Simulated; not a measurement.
Computed results, one entry a study.

### Hf2NF2 MXene monolayer in a perpendicular field

The cell holds 5 atoms: 2 F, 2 Hf and 1 N. Its edges and angles: a = 3.184 Å, b = 3.184 Å, c = 23.182 Å, α = 90.0°, β = 90.0°, γ = 120.0°. Vacuum lies along c.

| Property | Result |
| --- | --- |
| method | plane-wave DFT, PBE-D3(BJ), built-in PAW (set soft_1); PAW set soft_1 (and 1 further level or step) |
| program | unnamed code |
| settings of one run | cutoff 420 eV, 18×18×1 k-mesh, smearing width 0.02585 eV, 1 layers, stack Hf2NF2 MXene monolayer, PAW set soft 1 |
| cost | 4 runs, 5 min in all on 2 threads of Arm Neoverse V2, shared host (the runs of this entry) |
| notes | The program’s warnings: xc potential rough in thin density. The first relaxation ran with spin and lost its moment, and the later runs have none; other magnetic states were not tried. Spin-orbit coupling is left out, which matters for the bands of elements this heavy. The MXene’s terminations sit over the metal atoms of its far layer; the site over carbon or nitrogen, which some compounds prefer, was not run. |
| gap without field | none |
| work function, upper face | 3.37 eV |
| equivalent conductor thickness, atoms held | 5.52 Å |

The induced dipole equals that of a perfect conductor 5.52 Å thick, while the outer atoms lie 5.18 Å apart. There is no gap over 0.03 eV, with or without the field.

[Hosts, paths, dates, database ids (printed as entryN), source tags and the programs' standing remarks are cut or masked in the printed files.]

[Maps of the electrostatic potential energy from the program leave out the sawtooth potential of an applied field or a dipole correction, so their vacuum need not be flat; planar profiles and work functions include it.]
